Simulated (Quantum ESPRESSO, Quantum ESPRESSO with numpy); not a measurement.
**GeCl2 (invented, CdI2 type): polar coupling, polarons and model mobilities**

Aim: how strongly do carriers in GeCl2 (invented, CdI2 type) couple to the lattice, and what mobility can be expected? The cell was relaxed beforehand at this level; its volume lies 15.0 % over that of the starting entry.

Calculated with Quantum ESPRESSO 7.5; DFT PBEsol, scalar-relativistic, plane waves, GBRV ultrasoft pseudopotentials.

### Step 1. Set-up

Symmetry: P-3m1, No. 164, trigonal system. Conventional cell: a = 3.851 Å, b = 3.851 Å, c = 6.237 Å, α = 90.00°, β = 90.00°, γ = 120.00°. Nearest to Ge lie 6 Cl at 2.66 Å. Nearest to Cl lie 3 Ge at 2.66 Å. Farther neighbours and most contacts between anions are not listed.

### Step 2. Ground state

The self-consistent density of the unstrained cell, on which its band runs build.

scf.in

```
&CONTROL
  calculation = 'scf'
  prefix      = 'x'
  outdir      = './tmp'
  pseudo_dir  = './pseudo'
  tprnfor     = .true.
  tstress     = .true.
/
&SYSTEM
  ibrav       = 0
  nat         = 3
  ntyp        = 2
  ecutwfc     = 45.0
  ecutrho     = 270.0
  occupations = 'fixed'
  nbnd        = 16
/
&ELECTRONS
  conv_thr         = 1.0d-12
  mixing_beta      = 0.7
  electron_maxstep = 100
/
ATOMIC_SPECIES
 Ge     72.6300  Ge.upf
 Cl     35.4500  Cl.upf
CELL_PARAMETERS angstrom
     3.851353676    0.000000000    0.000000000
    -1.925676838    3.335370122    0.000000000
     0.000000000    0.000000000    6.236632778
ATOMIC_POSITIONS crystal
 Ge     0.000000000   0.000000000   0.000000000
 Cl     0.333333333   0.666666667   0.235286238
 Cl     0.666666667   0.333333333   0.764713762
K_POINTS automatic
 9 9 4 0 0 0
```

Command:

```bash
$ OMP_NUM_THREADS=1 mpirun -n 4 pw.x -nk 4 -in scf.in > scf.out
```

Output:

```text
Program PWSCF v.7.5

     This program is part of the open-source Quantum ESPRESSO suite
     for quantum simulation of materials; please cite
         "P. Giannozzi et al., J. Phys.:Condens. Matter 21 395502 (2009);
         "P. Giannozzi et al., J. Phys.:Condens. Matter 29 465901 (2017);
         "P. Giannozzi et al., J. Chem. Phys. 152 154105 (2020);
     in publications or presentations arising from this work. More details at

     Message from routine setup:
[...]
Computing stress (Cartesian axis) and pressure

     negative rho (up, down):  2.997E-02 0.000E+00
          total   stress  (Ry/bohr**3)                   (kbar)     P=       -0.41
  -0.00000298  -0.00000000   0.00000000           -0.44       -0.00        0.00
  -0.00000000  -0.00000298   0.00000000           -0.00       -0.44        0.00
   0.00000000   0.00000000  -0.00000247            0.00        0.00       -0.36

     Writing all to output data dir ./tmp/x.save/ :
     XML data file, charge density, pseudopotentials, collected wavefunctions

   JOB DONE.
[key lines of the parts left out:]
!    total energy              =    -279.76359986 Ry
convergence has been achieved in  12 iterations
```

It took 13 s on 4 MPI ranks of Arm Neoverse V1, shared host; peak memory 0.1 GiB.

This step gave:

* free energy: -3806.3777 eV
* energy per atom: -1268.7926 eV
* volume per atom: 26.70 Å³
* pressure: -0.04133 GPa
* gap on the ground-state mesh: 2.342 eV

At this level the gap is 2.34 eV on the k-mesh of the self-consistent run, which can miss the band edges.

### Step 3. Curvature at the band edges

Central differences along 13 directions give the curvature at each extremum. Two step lengths are used, which the caption names.

bands.in

```
&CONTROL
  verbosity = 'high'
  calculation = 'bands'
  prefix      = 'x'
  outdir      = './tmp'
  pseudo_dir  = './pseudo'
/
&SYSTEM
  nbnd = 23
  ibrav       = 0
  nat         = 3
  ntyp        = 2
  ecutwfc     = 45.0
  ecutrho     = 270.0
  occupations = 'fixed'
/
&ELECTRONS
  diago_full_acc = .true.
  diago_thr_init = 1.0d-9
  conv_thr         = 1.0d-12
  mixing_beta      = 0.7
  electron_maxstep = 100
/
ATOMIC_SPECIES
 Ge     72.6300  Ge.upf
 Cl     35.4500  Cl.upf
CELL_PARAMETERS angstrom
     3.851353676    0.000000000    0.000000000
    -1.925676838    3.335370122    0.000000000
     0.000000000    0.000000000    6.236632778
ATOMIC_POSITIONS crystal
 Ge     0.000000000   0.000000000   0.000000000
 Cl     0.333333333   0.666666667   0.235286238
 Cl     0.666666667   0.333333333   0.764713762
K_POINTS crystal
 159
   0.000000000  0.000000000 -0.500000000 1
   0.024518479 -0.012259240 -0.500000000 1
   0.000000000  0.021233626 -0.500000000 1
   0.000000000  0.000000000 -0.460296363 1
   0.017337183  0.006345849 -0.500000000 1
   0.017337183 -0.023683032 -0.500000000 1
   0.017337183 -0.008668591 -0.471925289 1
   0.017337183 -0.008668591 -0.528074711 1
      [... 151 more points cut here ...]
```

Command:

```bash
$ OMP_NUM_THREADS=1 mpirun -n 4 pw.x -nk 4 -in bands.in > bands.out
```

Output:

```text
[banner, memory and clock lines left out]
Program PWSCF v.7.5

     Atomic positions and unit cell read from directory:
     ./tmp/x.save/

     Message from routine setup:
     using ibrav=0 with symmetry is DISCOURAGED, use correct ibrav instead

     G-vector sticks info

     bravais-lattice index     =            0
     lattice parameter (alat)  =       7.2780  a.u.
     unit-cell volume          =     540.6351 (a.u.)^3
     number of atoms/cell      =            3
     number of atomic types    =            2
     number of electrons       =        28.00
[...]
k = 0.0000 0.0245-0.3088 (  2786 PWs)   bands (ev):

[...]
6.7181  11.3239  11.5812  12.0081  12.0324  13.5209  14.3970

          k = 0.0000 0.0000-0.2843 (  2786 PWs)   bands (ev):

[...]
6.7134  11.2975  11.6150  12.0270  12.0270  13.5282  14.3977

     [... levels at further points cut ...]
          k = 0.1909 0.2532-0.0283 (  2749 PWs)   bands (ev):

   -21.0928 -21.0878 -21.0850 -21.0826 -21.0793 -11.8242 -11.2575  -4.1812
    -0.7439  -0.5522   0.3884   0.6511   1.1067   2.6592   6.4671   6.8055
     7.4230  10.4303  10.9592  11.8776  13.4001  14.1541  14.6245

     XML data file, pseudopotentials, collected wavefunctions
```

Run time: 30 s. Hardware: 4 MPI ranks; peak memory 0.09 GiB.

Numbers from this step:

```yaml
gap: 2.342 eV
least_direct_gap_at_the_extrema: 2.724 eV
```

Principal masses from central differences at 0.008 and 0.03 1/Å; none where several bands meet, where no mass tensor could be fitted or where the gap at the point is too small for a parabola; 0.04 and 0.08 1/Å away from Γ, extrapolated to zero step, since the plane-wave count jumps with k; further search points (duplicates, points on the flank of a listed extremum, points without a mass tensor) are left out. Band extrema:

| band | point | k1 | k2 | k3 | valleys in the zone | degeneracy | E - E_VBM (eV) | direct gap there (eV) | m1 (m_e) | m2 (m_e) | m3 (m_e) | DOS mass of one valley (m_e) | conductivity mass (m_e) | non-parabolicity (1/eV) |
| --- | --- | --- | --- | --- | --- | --- | --- | --- | --- | --- | --- | --- | --- | --- |
| conduction | A | 0 | 0 | 0.5 | 1 | 1 | 2.342 | 2.724 | 0.345 | 0.345 | 2.62 | 0.678 | 0.486 | - |
| valence | H | 0.3333 | 0.3333 | 0.5 | 2 | 1 | 0 | 4.261 | 1.22 | 1.22 | 1.63 | 1.34 | 1.33 | - |

The refined gap is 2.342 eV, within a few meV of the value on the ground-state mesh.

### Step 4. Deformation potentials

Levels of different cells share no zero. Differences between bands need none; single edges are taken against the potential at the nuclei and a deep semicore band.

This step: DFT PBEsol, scalar-relativistic, plane waves, GBRV ultrasoft pseudopotentials (Quantum ESPRESSO with numpy post-processing).

Numbers from this step:

| Item | Value |
| --- | --- |
| modulus for uniform scaling (Voigt) | 13.2 GPa |
| conduction volume potential | -1.62 eV, from the deepest semicore band |
| valence volume potential | 0.24 eV, from the deepest semicore band |
| longitudinal constants | 41.7, 41.7, 4.4 GPa, along x, y and z of the run's Cartesian frame, ions relaxed |
| effective acoustic potentials | 1.95, 1.07 eV, electrons and holes, as the scattering model takes them: the volume part, with a shear part where a uniaxial potential or b and d were obtained; below cubic symmetry the r.m.s. over the strain directions that were run, each counted once |
| bulk modulus | 4.1 GPa |
| volume deformation potential of the gap | -1.86 eV, dE_gap/dlnV |
| pressure coefficient of the gap | -261.6 meV/GPa |

Central differences at +-0.01; hydro per unit volume strain; mean over a degenerate set; potential at the nuclei: smooth potential under a Gaussian of 0.2 Å, mean over atoms; neither reference gives absolute potentials. Deformation, by row:

| strain | band | point | kx (Å⁻¹) | ky (Å⁻¹) | kz (Å⁻¹) | dE/d(strain), from the electrostatic potential at the nuclei (eV) | the same from the deepest semicore band (eV) | lowest branch less the mean (eV) | highest branch less the mean (eV) |
| --- | --- | --- | --- | --- | --- | --- | --- | --- | --- |
| hydro | conduction | A | 0 | 0 | -0.504 | -2.678 | -1.62 | - | - |
| hydro | valence | H | 0.544 | -0.942 | -0.504 | -0.818 | 0.24 | - | - |
| xx | conduction | A | 0 | 0 | -0.504 | -4.176 | -2.731 | - | - |
| xx | valence | H | 0.544 | -0.942 | -0.504 | -0.464 | 0.98 | - | - |
| zz | conduction | A | 0 | 0 | -0.504 | 0.252 | 0.402 | - | - |
| zz | valence | H | 0.544 | -0.942 | -0.504 | -1.294 | -1.144 | - | - |

One per cent more volume, by uniform scaling, moves the gap of 2.34 eV by -19 meV.

### Step 5. Linear response at Γ

The response to fields and displacements at Γ gives ε∞, the Born charges and the optical modes.

This step: DFT PBEsol, scalar-relativistic, plane waves, GBRV ultrasoft pseudopotentials (Quantum ESPRESSO 7.5).

ph.in

```
phonons
&INPUTPH
  prefix = 'x'
  outdir = './tmp'
  fildyn = 'g.dyn'
  tr2_ph = 1.0d-16
  epsil  = .true.
/
0.000000000 0.000000000 0.000000000
```

scf.in is that of step 2.

Command:

```bash
$ OMP_NUM_THREADS=1 mpirun -n 4 ph.x -nk 4 -in ph.in > ph.out
```

Output:

```text
[banner, memory and clock lines left out]
Program PHONON v.7.5

     ./tmp/x.save/

     IMPORTANT: XC functional enforced from input :
     Exchange-correlation= PBESOL
                           (   1   4  10   8   0   0   0)
     Any further DFT definition will be discarded
     Please, verify this is what you really want

     G-vector sticks info

     negative rho (up, down):  2.997E-02 0.000E+00
     Reading collected, re-writing distributed wavefunctions in ./tmp/

     Number and degeneracy of irreps per q-point
[...]
freq (    8) =       5.927286 [THz] =     197.712964 [cm-1]
     freq (    9) =       7.115754 [THz] =     237.356012 [cm-1]
 **************************************************************************

     Mode symmetry, D_3d (-3m)  point group:

     freq (   1-   2) =        -23.9  [cm-1]   --> E_u  L_3'       I
     freq (   3-   3) =        -21.7  [cm-1]   --> A_2u L_2'       I
     freq (   4-   5) =         49.2  [cm-1]   --> E_u  L_3'       I
     freq (   6-   7) =        159.4  [cm-1]   --> E_g  L_3        R
     freq (   8-   8) =        197.7  [cm-1]   --> A_1g L_1        R
     freq (   9-   9) =        237.4  [cm-1]   --> A_2u L_2'       I
```

It took 5.9 min on 4 MPI ranks; peak memory 0.15 GiB.

ε∞:

```
5.22 0.00 0.00
0.00 5.22 0.00
0.00 0.00 3.13
```

Born charge (rows field, columns displacement), before the sum rule (e), principal values of the symmetric part by kind of site:

| atom | atoms with these values | low | middle | high | mean |
| --- | --- | --- | --- | --- | --- |
| Ge1 | 1 | 1.38 | 4.26 | 4.26 | 3.30 |
| Cl2 | 2 | -2.12 | -2.12 | -0.68 | -1.64 |

In full for Cl2:

```
-2.12  0.00  0.00
 0.00 -2.12  0.00
 0.00  0.00 -0.68
```

Normalised displacements of the dynamical-matrix file; no sum rule. Modes at Γ, with each element's share of the kinetic energy (negative means imaginary):

| mode | frequency (cm⁻¹) | symmetry | Ge % | Cl % |
| --- | --- | --- | --- | --- |
| 1 | -23.9 | E_u L_3' I | 66 | 34 |
| 2 | -23.9 | E_u L_3' I | 66 | 34 |
| 3 | -21.7 | A_2u L_2' I | 51 | 49 |
| 4 | 49.2 | E_u L_3' I | 34 | 66 |
| 5 | 49.2 | E_u L_3' I | 34 | 66 |
| 6 | 159.4 | E_g L_3 R | 0 | 100 |
| 7 | 159.4 | E_g L_3 R | 0 | 100 |
| 8 | 197.7 | A_1g L_1 R | 0 | 100 |
| 9 | 237.4 | A_2u L_2' I | 49 | 51 |

Displacements in mode 2 (-23.9 cm⁻¹), the largest set to 1:
```
Ge1 -1.00  0.00  0.00
Cl2 -0.72  0.00  0.00
Cl3 -0.72  0.00  0.00
```

Displacements in mode 6 (159.4 cm⁻¹), the largest set to 1:
```
Ge1  0.00  0.00  0.00
Cl2  1.00  0.00  0.00
Cl3 -1.00  0.00  0.00
```

The three lowest modes stand at up to 24 cm⁻¹ in size, where pure translations would give zero.

### Step 6. Modes, infrared intensities and the static constant

The dynamical matrix is diagonalised with the sum rule, and the modes' dipoles give the ionic part of the static constant.

dynmat.in

```
&INPUT
  fildyn = 'g.dyn'
  asr    = 'simple'
  fileig = 'dynmat.eig'
  lperm  = .true.
/
```

Command:

```bash
$ dynmat.x -in dynmat.in > dynmat.out
```

Output:

```text
[banner, memory and clock lines left out]
Program DYNMAT v.7.5

     Reading Dynamical Matrix from file g.dyn
     ...Force constants read
     ...epsilon and Z* read
     A direction for q was not specified:TO-LO splitting will be absent

     Polarizability (A^3 units)
     multiply by 0.459970 for Clausius-Mossotti correction
        26.880277   -0.000000    0.000000
         0.000000   26.880277    0.000000
         0.000000    0.000000   13.603569

     IR activities are in (D/A)^2/amu units

# mode   [cm-1]    [THz]      IR
    1     -0.00   -0.0000    0.0000
[...]
... with zone-center polar mode contributions
[...]
-0.000000  114.837018   -0.000000
         0.000000   -0.000000    3.702625

0     0.000000   0.000000   )
 (  0.000000   0.000000     0.000000   0.000000    -0.707107   0.000000   )
 ( -0.000000   0.000000    -0.000000   0.000000     0.707107   0.000000   )
     freq (    9) =       7.144179 [THz] =     238.304153 [cm-1]
 ( -0.000000   0.000000    -0.000000   0.000000    -0.568072   0.000000   )
 ( -0.000000   0.000000     0.000000   0.000000     0.581934   0.000000   )
 (  0.000000   0.000000     0.000000   0.000000     0.581934   0.000000   )
 **************************************************************************
```

Run time: 0.45 s. Hardware: 1 thread; peak memory 0.15 GiB.

Unit eigenvectors of the mass-weighted matrix after the sum rule; no LO-TO term. The modes at Γ (shares of kinetic energy by element, %):

| mode | frequency (cm⁻¹) | symmetry | Ge % | Cl % |
| --- | --- | --- | --- | --- |
| 1 | 0.0 | E_u L_3' I | 51 | 49 |
| 2 | 0.0 | E_u L_3' I | 51 | 49 |
| 3 | 0.0 | A_2u L_2' I | 51 | 49 |
| 4 | 53.2 | E_u L_3' I | 49 | 51 |
| 5 | 53.2 | E_u L_3' I | 49 | 51 |
| 6 | 159.4 | E_g L_3 R | 0 | 100 |
| 7 | 159.4 | E_g L_3 R | 0 | 100 |
| 8 | 197.6 | A_1g L_1 R | 0 | 100 |
| 9 | 238.3 | A_2u L_2' I | 49 | 51 |

Displacements in mode 4 (53.2 cm⁻¹), the largest set to 1:
```
Ge1  0.98 -0.32  0.00
Cl2 -1.00  0.33  0.00
Cl3 -1.00  0.33  0.00
```

Displacements in mode 7 (159.4 cm⁻¹), the largest set to 1:
```
Ge1  0.00  0.00  0.00
Cl2  0.94  1.00  0.00
Cl3 -0.94 -1.00  0.00
```

Each mode apart, no LO-TO term. Infrared lines, with heights relative to the strongest:

| position (cm⁻¹) | lines merged | label | IR intensity, relative |
| --- | --- | --- | --- |
| 53 | 2 | E_u L_3' I | 100 |
| 159 | 2 | E_g L_3 R | 0.0 |
| 198 | 1 | A_1g L_1 R | 0.0 |
| 238 | 1 | A_2u L_2' I | 5.2 |

ε₀ (ions relaxed, fixed cell):

```
114.8   0.0   0.0
  0.0 114.8   0.0
  0.0   0.0   3.7
```

The highest mode in this list at Γ, 238.3 cm⁻¹, has its largest share on Cl (51 % of the kinetic energy). The strongest infrared line lies at 53 cm⁻¹ (E_u L_3' I), followed by 238 (A_2u L_2' I).

[end of part 1 of 2]

[Launcher and loader lines and one remark on files are left out of these logs.]

[Logs are printed without paths, hosts, clocks, repeated set-up lines and the standing remarks that a program may print on its own settings, such as how far it seeks lower states.]

[Hosts, paths, dates, database ids (printed as entryN), source tags and the programs' standing remarks are cut or masked in the printed files.]
